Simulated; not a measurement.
# From PBE to G0W0: SnS2/ZrS2 (heterobilayer), part 2 of 2

Wanted: the gap of SnS2/ZrS2 (heterobilayer) with a many-body correction, and the time that it takes.

PBE, then G0W0 on it, plane waves, PAW. Known limits of the many-body steps: finite bands, screening cutoff and k mesh; no spin-orbit coupling in G0W0.

So far. Step 3 (The PBE band structure): Over mesh and path the gap is 1.061 eV, from k = Γ to k = (0.500, 0.000, 0.000). The least direct gap found is 1.589 eV, at k = (0.500, 0.000, 0.000).

### Step 4. G0W0 on the 6×6×1 mesh

G0W0 replaces the xc potential by a self-energy built once from the orbitals of the start. Levels are corrected in the window of bands that the input names, at points of the mesh.

This step: G0W0 on PBE, plane waves, PAW; PAW set soft_1.

File input.yaml:

```yaml
crystal:
  lattice:
    - [3.6582323272, 0.0, 0.0]
    - [-1.8291161636, 3.1681221283, 0.0]
    - [0.0, 0.0, 40.8]
  atoms:
    - { symbol: Sn, position: [0.0, 0.0, 0.4283232498] }
    - { symbol: S, position: [0.3333333333, 0.6666666667, 0.4646774042] }
    - { symbol: S, position: [0.6666666667, 0.3333333333, 0.3919392988] }
    - { symbol: Zr, position: [0.3333333333, 0.6666666667, 0.5724804249] }
    - { symbol: S, position: [0.6666666667, 0.3333333333, 0.6080607012] }
    - { symbol: S, position: [0.0, 0.0, 0.5369328294] }
  periodic: [true, true, false]
kpoints:
  mp_grid: { grid: [6, 6, 1] }
hamiltonian:
  xc: pbe
  pseudopotentials: { kind: paw, paw: { folder: soft_1 } }
scf:
  occupations: { method: fixed }
  convergence: { dr2_threshold: 1.0e-10 }
gw:
  n_empty_bands: 697
  ecut_chi: 75.0
  qp_bands: [v2, c2]
  qp_kpoints: band_edges
  screening: { model: contour_deformation }
```

Run with:

```console
$ dft run input.yaml --threads 4 --pin off --max-ram 17510MiB --backend cpu --events-out ev --progress --plain --runs-dir out
```

Numbers of over 12 decimals in the logs are rounded to 6 here.

The log of the run:

```text
[...]
Crystal: 6 atoms, lattice volume = 472.861 Å³
Basis set: ecut = 420 eV, 9161 PW (Γ)
Bands: 31, of which v1, the nominal top of the filled ones, is band 25 counted from 1 (24 counted from 0)
Symmetry: 6 space group operations
[...]
k-points: 7 of 36 (time reversal used)
[...]
SCF iter   1: F=—  HF=-13823.488807 eV  |F-HF|=—  |Δ(HF+E_count)|=         —  Δρ=2.46e-2  dr2=4.60e0  ethr=3.10e-3  ⟨swp⟩=7.3  Hψ=1200  notcnv=0  defer=28
[...]
SCF iter  15: F=-13822.145655 eV  HF=-13822.145655 eV  |F-HF|=1.46e-11  |Δ(HF+E_count)|=  2.55e-10  Δρ=8.17e-8  dr2=6.18e-11  ethr=1.00e-12  ⟨swp⟩=21.3  Hψ=1519  notcnv=0
SCF 1 converged in 15 iterations: F = -13822.145655 eV  dr2 = 6.18e-11
[...]
G₀W₀ screening: q 1/7
[... further progress lines ...]
SCF converged after 15 iterations
Free energy (F): -13822.145655 eV
[...]
Internal energy: -13822.145655 eV  (E = F + TS)
E sigma→0 (E₀):  -13822.145655 eV
Fermi energy:    -6.462389 eV
[...]
--- Band table (eV; the first three rows and the last of 7) ---
  k-point 0: bands = [... 21 lower, -6.8308, -6.8308, -6.4624, -6.4624, -4.7746, -4.7746, -4.2432, -3.7395, ... 2 higher]
  k-point 1: bands = [... 21 lower, -7.5057, -7.0450, -6.7362, -6.6830, -4.7619, -4.0401, -3.7713, -3.4488, ... 2 higher]
  k-point 2: bands = [... 21 lower, -7.4319, -7.3403, -7.1228, -6.8965, -5.1574, -4.6237, -3.2938, -2.9759, ... 2 higher]
  k-point 6: bands = [... 21 lower, -8.2729, -8.1284, -7.3996, -7.2934, -4.0796, -4.0366, -3.2871, -3.2413, ... 2 higher]
--- G₀W₀: contour deformation, 7 samples at zero and on the imaginary axis and 1 off it, 36 q-points, 697 empty bands' worth ---
  eigenvalues of the whole cell's RPA ε∞ on this k-mesh (on a slab, of 1 + 4πα/V) = 1.2287, 3.7443, 3.7443; static W/v taken at q = 0 is 0.434617
  gw.qp_kpoints: band_edges: 6 of 7 stored k-points solved, in 1 pass; an edge of the gap read off the rows below is read off those points alone
    valence top: of the k-points left out ik 5 came nearest to being solved in a further pass, in band 25 (counted from 1, as in the quasiparticle table): it holds the edge there only if its correction is more favourable than any solved in that band by at least 0.596 eV; those differ by 0.094 eV
    conduction bottom: of the k-points left out ik 5 came nearest to being solved in a further pass, in band 26 (counted from 1, as in the quasiparticle table): it holds the edge there only if its correction is more favourable than any solved in that band by at least 0.778 eV; those differ by 0.173 eV
    ik  band        ε_KS         Σx   Σc(E_QP)       V_xc       Z   E_QP_lin       E_QP  E_QP is
     0    24     -6.4624   -18.0971     1.8070   -15.8885  0.7268    -6.8686    -6.8639  root
     0    25     -6.4624   -18.0971     1.8070   -15.8885  0.7268    -6.8686    -6.8639  root
     0    26     -4.7746   -10.4003    -4.7681   -15.9369  0.7289    -3.9836    -4.0060  root
     0    27     -4.7746   -10.4003    -4.7681   -15.9369  0.7289    -3.9836    -4.0060  root
     1    24     -6.7362   -18.2152     1.9404   -15.8680  0.7206    -7.1481    -7.1431  root
     1    25     -6.6830   -17.8086     2.0664   -15.3018  0.7184    -7.1297    -7.1234  root
     1    26     -4.7619   -10.2728    -4.4859   -15.4611  0.7291    -4.0413    -4.0595  root
     1    27     -4.0401   -10.8608    -4.8801   -16.4862  0.7121    -3.2712    -3.2948  root
     2    24     -7.1228   -17.8685     2.2553   -15.1361  0.7121    -7.6084    -7.5999  root
     2    25     -6.8965   -18.1660     2.0259   -15.7090  0.7180    -7.3336    -7.3276  root
     2    26     -5.1574   -10.0181    -4.1180   -14.7728  0.7342    -4.5076    -4.5207  root
     2    27     -4.6237   -10.7188    -3.3119   -14.6223  0.7499    -4.0223    -4.0321  root
     3    24     -7.1716   -18.0242     2.3590   -15.1549  0.7115    -7.6917    -7.6819  root
     3    25     -6.9907   -18.1717     2.0740   -15.6551  0.7167    -7.4398    -7.4332  root
     3    26     -5.4017   -10.1411    -3.7511   -14.4876  0.7400    -4.7961    -4.8064  root
     3    27     -5.0703   -10.6132    -3.3447   -14.5352  0.7475    -4.4840    -4.4931  root
     4    24     -7.1194   -17.8830     2.3044   -15.0825  0.7126    -7.6246    -7.6154  root
     4    25     -6.8352   -18.0103     2.1308   -15.4359  0.7159    -7.2853    -7.2787  root
     4    26     -4.3656   -10.1377    -4.8371   -15.6872  0.7181    -3.6323    -3.6532  root
     4    27     -4.0653   -10.6554    -4.3911   -15.7141  0.7171    -3.3798    -3.3977  root
     6    24     -7.3996   -17.7232     2.3954   -14.8032  0.7061    -7.9357    -7.9242  root
     6    25     -7.2934   -17.9254     2.3619   -15.0680  0.7113    -7.7984    -7.7888  root
     6    26     -4.0796   -11.1660    -3.5027   -15.3390  0.7378    -3.3948    -3.4093  root
     6    27     -4.0366   -10.0403    -5.2528   -16.0479  0.7167    -3.2576    -3.2818  root
```

Elapsed: 17 min, on 4 threads of Arm Neoverse V1, shared host; peak memory 9.4 GiB.

This step gave:

* bands summed: 722
* plane waves in the screening matrix: 735
* q-points in the mesh: 36
* G0W0 gap over the corrected points: 2.057 eV
* k of the valence top: 0, 0, 0
* k of the conduction bottom: 0, -0.5, 0
* starting gap on the mesh: 1.061 eV
* Z at the valence top: 0.7268
* Z at the conduction bottom: 0.7400
* least direct G0W0 gap over the corrected points: 2.627 eV

Over 6 of 7 irreducible mesh points the G0W0 gap is 2.057 eV, from k = Γ to k = (0.000, -0.500, 0.000). The PBE gap of this run on the mesh is 1.061 eV. The two states that bound the G0W0 gap lie that far apart at the start, so the correction of the gap is 2.057 − 1.061 = +0.996 eV.

Labels follow the order of the start: v1 is the top filled band, c1 the lowest empty one; levels that stay degenerate share a row, the window can cut a multiplet, doubted levels are not marked in this list, bands outside the window were not corrected, and the list may be a part of the corrected levels. Levels before and after the correction, in eV, zero at the valence-band top of each column:

```tsv
	conduction bottom	valence top
Kohn-Sham	1.06	0.00
G0W0	2.06	0.00
```

```tsv
	level	occupation	energy (eV)
Kohn-Sham	Γ v2-v1	2	0.000
Kohn-Sham	Γ c1-c2	0	1.688
Kohn-Sham	(0 -0.5 0) v2	2	-0.709
Kohn-Sham	(0 -0.5 0) v1	2	-0.528
Kohn-Sham	(0 -0.5 0) c1	0	1.061
Kohn-Sham	(0 -0.5 0) c2	0	1.392
G0W0	Γ v2-v1	2	0.000
G0W0	Γ c1-c2	0	2.858
G0W0	(0 -0.5 0) v2	2	-0.818
G0W0	(0 -0.5 0) v1	2	-0.569
G0W0	(0 -0.5 0) c1	0	2.057
G0W0	(0 -0.5 0) c2	0	2.371
```

The parts of the quasiparticle energy for the two states that bound the G0W0 gap, in eV on the run's own scale (QP = start + Σx + Σc − Vxc, with Σc at the quasiparticle energy):

```tsv
edge	k	band	start	Σx	Σc	Vxc	Z	QP
valence top	Γ	24	−6.462	−18.097	1.807	−15.889	0.727	−6.864
conduction bottom	(0.000, -0.500, 0.000)	26	−5.402	−10.141	−3.751	−14.488	0.740	−4.806
```

### Step 5. Spin-orbit coupling in PBE

This run has two-component orbitals with spin-orbit coupling.

This step: DFT, PBE with spin-orbit coupling, plane waves, PAW; PAW set soft_1.

Changes to input.yaml since step 4:

```diff
@@ -15,13 +15,17 @@
   mp_grid: { grid: [6, 6, 1] }
+  band_path:
+    path: [[0.0, 0.0, 0.0], [0.5, 0.0, 0.0], [0.3333333333, 0.3333333333, 0.0]]
+    npoints: 1
 hamiltonian:
   xc: pbe
-  pseudopotentials: { kind: paw, paw: { folder: soft_1 } }
+  pseudopotentials: { kind: paw_fr, paw: { folder: soft_1 } }
 scf:
-  occupations: { method: fixed }
-  convergence: { dr2_threshold: 1.0e-10 }
-gw:
-  n_empty_bands: 697
-  ecut_chi: 75.0
-  qp_bands: [v2, c2]
-  qp_kpoints: band_edges
-  screening: { model: contour_deformation }
+  occupations: { method: fermi_dirac, width: 0.02 }
+  n_extra_bands: 12
+magnetization:
+  noncollinear: true
+  spin_orbit: true
+output:
+  eigenvalues: true
+  forces: true
+  stress: true
```

The log of the run:

```text
[...]
non-collinear run that drives no moment, with spin-orbit: no starting moment large enough to seed its density (crystal.atoms[].spin), no starting occupations that ask for one, no magnetisation constraint and no magnetic field, so the semilocal B_xc is pinned to zero
Crystal: 6 atoms, lattice volume = 472.861 Å³
Basis set: ecut = 420 eV, 9161 PW (Γ), exchange–correlation on 50×50×576 points (8 copies of the dense FFT grid, shifted against one another)
Bands: 62, of which v1, the nominal top of the filled ones, is band 50 counted from 1 (49 counted from 0)
Symmetry: 6 space group operations + 6 with time reversal
[...]
k-points: 7 of 36 (time reversal used)
Projection manifold: j_resolved (fully-relativistic pseudo-atomic orbitals)
[...]
SCF iter   1: F=—  HF=-13826.501218 eV  |F-HF|=—  |Δ(HF+E_count)|=         —  Δρ=2.47e-2  dr2=4.61e0  dr2_m=0.00e0 (ungated)  ethr=3.10e-3  |M|=0.00e0 ∫|m|=0.00e0 μB  |m|>n=0.0e0 m-floor=0.0e0 τ_xc=0.0e0  β_m=0.30  ⟨swp⟩=13.3  Hψ=3409  notcnv=0
[...]
spin=Noncollinear: Resta preconditioning applied to the charge; magnetization (m_x, m_y, m_z) channels mix plain (no charge-response kernel on spin).
SCF iter   2: F=—  HF=-13825.389526 eV  |F-HF|=—  |Δ(HF+E_count)|=    1.11e0  Δρ=1.35e-2  dr2=1.04e0  dr2_m=0.00e0 (ungated)  ethr=3.10e-3  |M|=0.00e0 ∫|m|=0.00e0 μB  |m|>n=0.0e0 m-floor=0.0e0 τ_xc=0.0e0  β_m=0.41  ⟨swp⟩=5.0  Hψ=1160  notcnv=0  defer=32
[...]
SCF iter  11: F=-13825.159127 eV  HF=-13825.159127 eV  |F-HF|=1.21e-8  |Δ(HF+E_count)|=   4.95e-7  Δρ=2.04e-6  dr2=2.48e-8  dr2_m=0.00e0 (ungated)  ethr=2.00e-10  |M|=0.00e0 ∫|m|=0.00e0 μB  |m|>n=0.0e0 m-floor=0.0e0 τ_xc=0.0e0  ⟨swp⟩=24.4  Hψ=3455  notcnv=0
SCF 1 converged in 11 iterations: F = -13825.159127 eV  dr2 = 2.48e-8
[...]
SCF converged after 11 iterations
Magnetization: |M| = 0.0000 μB,  M = (+0.0000, +0.0000, +0.0000) μB
Absolute magnetization: 0.0000 μB (∫|m|)
  site 0: m = (+0.0000, +0.0000, +0.0000) μB, |m| = 0.0000 μB  (R = 1.06 Å)
  site 1: m = (+0.0000, +0.0000, +0.0000) μB, |m| = 0.0000 μB  (R = 1.06 Å)
  site 2: m = (+0.0000, +0.0000, +0.0000) μB, |m| = 0.0000 μB  (R = 1.06 Å)
  site 3: m = (+0.0000, +0.0000, +0.0000) μB, |m| = 0.0000 μB  (R = 1.06 Å)
  site 4: m = (+0.0000, +0.0000, +0.0000) μB, |m| = 0.0000 μB  (R = 1.06 Å)
  site 5: m = (+0.0000, +0.0000, +0.0000) μB, |m| = 0.0000 μB  (R = 1.06 Å)
Free energy (F): -13825.159127 eV
[...]
Internal energy: -13825.159127 eV  (E = F + TS)
E sigma→0 (E₀):  -13825.159127 eV
Fermi energy:    -5.920474 eV
[...]
--- Forces (eV/Å), atoms counted from 1 ---
  atom   1  Sn     0.00000000    -0.00000000    -0.06896526
  atom   2  S      0.00000000     0.00000000    -0.02960623
  atom   3  S      0.00000000    -0.00000000    -0.08472340
  atom   4  Zr    -0.00000000     0.00000000     0.07394691
  atom   5  S      0.00000000    -0.00000000     0.08743390
  atom   6  S      0.00000000     0.00000000     0.02191389
  max |Σ_I F_I| component: 1.95e-7 eV/Å
--- 2D stress c σ (N/m, compression-positive) ---
        2.503961       0.000000       0.000000
        0.000000       2.503961       0.000000
        0.000000       0.000000       0.000000
  P = ½ c Tr σ = 2.5040 N/m
--- Band table (eV; the first three rows and the last of 7) ---
  k-point 0: bands = [... 46 lower, -6.5007, -6.5007, -6.4199, -6.4199, -4.7758, -4.7758, -4.7717, -4.7717, ... 8 higher]
  k-point 1: bands = [... 46 lower, -6.7377, -6.7360, -6.6780, -6.6752, -4.7619, -4.7600, -4.0399, -4.0398, ... 8 higher]
  k-point 2: bands = [... 46 lower, -7.1225, -7.1220, -6.8928, -6.8928, -5.1569, -5.1553, -4.6210, -4.6192, ... 8 higher]
  k-point 6: bands = [... 46 lower, -7.4035, -7.3934, -7.2941, -7.2907, -4.0785, -4.0723, -4.0361, -4.0360, ... 8 higher]
```

It took 33 s on 4 threads; peak memory 2.3 GiB.

Numbers from this step:

```
gap                             : 1.020 eV
valence top at                  : Γ
conduction bottom at            : M
least direct gap                : 1.587 eV
cell height                     : 40.8 Å
thickness between outer atoms   : 8.818 Å
ionisation potential (top face) : 6.385 eV
electron affinity (top face)    : 5.365 eV
```

Over mesh and listed points the gap is 1.020 eV, from k = Γ to k = (0.500, 0.000, 0.000). The least direct gap found is 1.587 eV, at k = (0.500, 0.000, 0.000). PBE+SOC against PBE: 1.020 − 1.061 = −0.041 eV, with the same mesh, set of files (read in its fully relativistic form for the spin-orbit run) and cutoff, and both edges at the same k points. The spin-orbit run sees mesh and listed points alone, so its gap is an upper bound: the coupling can move an edge off these points, the more so as this crystal has no centre of inversion, and the change over the zone, its sign included where it is small, is not known.

### Step 6. Side by side

Each gap is the least one over the points named; times are wall times on shared hosts, not benchmarks. A G0W0 time includes the run's own self-consistent start. Runs with listed points see these and the mesh alone, so an edge that moves elsewhere is missed. Rows marked * are further runs, not shown as steps, whose inputs differ from the G0W0 step on the same start in the columns given; solver thresholds can differ too. Symmetry makes (0.500, 0.000, 0.000) and (0.000, -0.500, 0.000) one point.

```tsv
level	mesh	files, cutoff	bands summed, screening	points	gap (eV)	valence top	conduction bottom	least direct gap (eV)	time
PBE	6×6×1	soft_1 PAW, 420 eV	-	mesh and path	1.061	Γ	(0.500, 0.000, 0.000)	1.589	10 s
PBE+SOC	6×6×1	soft_1 PAW, 420 eV	-	mesh and listed points	1.020	Γ	(0.500, 0.000, 0.000)	1.587	33 s
G0W0@PBE*	6×6×1	soft_1 PAW, 420 eV	306, 41 eV	6 of 7 irreducible mesh points	2.001	Γ	(0.000, -0.500, 0.000)	2.597	2.8 min
G0W0@PBE	6×6×1	soft_1 PAW, 420 eV	722, 75 eV	6 of 7 irreducible mesh points	2.057	Γ	(0.000, -0.500, 0.000)	2.627	17 min
```

### Step 7. Results

```
PBE gap over mesh and path                       : 1.061 eV, from k = Γ to k = (0.500, 0.000, 0.000)
G0W0@PBE gap over 6 of 7 irreducible mesh points : 2.057 eV, from k = Γ to k = (0.000, -0.500, 0.000)
PBE+SOC gap over mesh and listed points          : 1.020 eV
GW settings                                      : 6×6×1 mesh, 697 empty bands, screening to 75 eV, PAW set soft_1 files
known limits                                     : finite bands, screening cutoff and k mesh; no spin-orbit coupling in G0W0
```

What this shows: Over 6 of 7 irreducible mesh points the G0W0 gap is 2.057 eV, from k = Γ to k = (0.000, -0.500, 0.000). The PBE gap of this run on the mesh is 1.061 eV. The two states that bound the G0W0 gap lie that far apart at the start, so the correction of the gap is 2.057 − 1.061 = +0.996 eV. The valence state moves by −6.864 − (−6.462) = −0.402 eV and the conduction state by −4.806 − (−5.402) = +0.596 eV, on the run's own scale; with 306 bands the edge states move by −0.106 and +0.834 eV, so the split between the edges depends on the bands and cutoff. Both edges that PBE shows over mesh and path lie at k points where levels were corrected. Levels at other points were not corrected, so a lower G0W0 gap elsewhere in the zone is not ruled out. From 306 bands and 41 eV to 722 bands and 75 eV the gap moves by 2.057 − 2.001 = +0.056 eV; bands and screening cutoff rise together, so their parts are not told apart. Two runs can't test a law of convergence, so the limit is not known. PBE+SOC against PBE: 1.020 − 1.061 = −0.041 eV, with the same mesh, set of files (read in its fully relativistic form for the spin-orbit run) and cutoff, and both edges at the same k points. The spin-orbit run sees mesh and listed points alone, so its gap is an upper bound: the coupling can move an edge off these points, the more so as this crystal has no centre of inversion, and the change over the zone, its sign included where it is small, is not known. What spin-orbit coupling does to the G0W0 levels was not computed, so no sum with the G0W0 gap is formed. The G0W0 runs are scalar-relativistic. No pair of G0W0 runs that differ in the mesh alone is shown (6×6×1 is a supercell whose nearest images lie 22 Å apart), so the error from the mesh is not known here. G0W0 is shown with one set of atomic data (soft_1 PAW), so the error from the files is not known here.

[Paths, hosts, dates, memory and timing lines, banners, echoed tables and standing remarks are left out of the program output.]

[Logs are printed without paths, hosts, clocks, repeated set-up lines and the standing remarks that a program may print on its own settings, such as how far it seeks lower states.]

[Runs of the session that timed out or met a known fault of the program may be left out.]

[Cells called generated may have been cut or substituted from an entry of the Crystallography Open Database or the Materials Project.]

[Hosts, paths, dates, database ids (printed as entryN), source tags and the programs' standing remarks are cut or masked in the printed files.]
